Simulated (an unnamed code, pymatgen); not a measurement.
# Indexing a powder pattern

The list is the powder pattern of one crystalline phase, taken with Mo Kα1 X-rays, λ = 0.7093 Å. It contains As, Zn and Li. Its calculated density is 5.24 g/cm³.

The pattern is calculated, not measured: kinematic powder X-ray diffraction, neutral independent atoms without anomalous dispersion, Lorentz-polarisation factor of an unpolarised beam without monochromator (pymatgen; no thermal factor). In this Laue class inequivalent planes fall at the same angle; a line is named by one strong member, which may differ between radiations. Listed are lines of intensity 2 or more between 0° and 35°, the first 28.

```tsv
2θ (°)	d (Å)	I
3.892	10.4439	22.1
7.789	5.2219	5.7
11.378	3.5777	47.0
11.599	3.5097	23.3
11.694	3.4813	32.6
12.445	3.2720	22.2
13.044	3.1223	7.8
17.258	2.3638	91.5
19.551	2.0888	7.0
19.642	2.0792	100.0
20.032	2.0392	3.0
20.398	2.0030	23.2
21.159	1.9317	2.8
21.506	1.9008	11.8
22.756	1.7977	7.5
22.870	1.7888	3.8
22.919	1.7850	32.8
23.319	1.7549	4.2
23.794	1.7203	7.4
26.261	1.5612	27.2
27.365	1.4993	3.2
27.852	1.4736	14.4
28.465	1.4425	8.6
28.586	1.4365	6.3
29.286	1.4029	4.8
30.235	1.3599	6.3
30.322	1.3560	3.2
30.669	1.3410	3.7
```

Q: What are the crystal system, the lattice parameters and the possible space groups?

A cell with hexagonal axes accounts for every line: 1/d² = 4(h² + hk + k²)/(3a²) + l²/c². Least squares over the listed lines gives 4/(3a²) = 0.077106 and 1/c² = 0.001019 Å⁻².

```
2θ (°)  1/d² obs     hkl  1/d² calc
 3.892   0.00917     003    0.00917
 7.789   0.03668     006    0.03667
11.378   0.07813     101    0.07813
11.599   0.08118     012    0.08118
11.694   0.08251     009    0.08251
12.445   0.09341     104    0.09341
13.044   0.10257     015    0.10257
17.258   0.17897  1 0 10    0.17898
19.551   0.22920  0 0 15    0.22920
19.642   0.23132     110    0.23132
20.032   0.24050     113    0.24049
20.398   0.24927  1 0 13    0.24926
21.159   0.26801     116    0.26799
21.506   0.27676  0 1 14    0.27677
```

(The table shows the first 14 lines; the rest index alike.) Cell: a = 4.1584 Å, c = 31.3314 Å; volume 469.2 Å³.

All indices obey -h+k+l=3n, so the lattice is rhombohedrally centred (R). The space group sets no further condition on zones or rows. Absences alone leave R3, R-3, R32, R3m and R-3m; intensities must choose among them.

The cell's mass is ρV/1.6605 = 1480 u, which 3 × LiZn4As3 (493.34 u each) matches.

The pattern was computed from this structure, LiZn₄As₃, R-3m (no. 166):

```
site  atom    x    y       z
  3a    As    0    0       0
  6c    As    0    0  0.7808
  6c    Zn    0    0  0.7016
  6c    Zn    0    0  0.9038
  3b    Li  2/3  1/3     5/6
```

A made-up structure: cell and coordinates come from a PBE relaxation of a made-up starting structure.

What the underlying runs cost (LiZn4As3), all on 4 threads of AMD EPYC 7R13 (Zen 3), shared host:

| program | run | level | atoms | k-mesh | cutoff | wall time |
| --- | --- | --- | --- | --- | --- | --- |
| pymatgen | X-ray powder pattern | – | – | – | – | 1.5 s |
| unnamed code | cell relaxation | PBE | 8 | 8×8×8 | 420 eV | 63 s |

[Logs are printed without paths, hosts, clocks, repeated set-up lines and the standing remarks that a program may print on its own settings, such as how far it seeks lower states.]

[A formula made up here can match a known compound.]
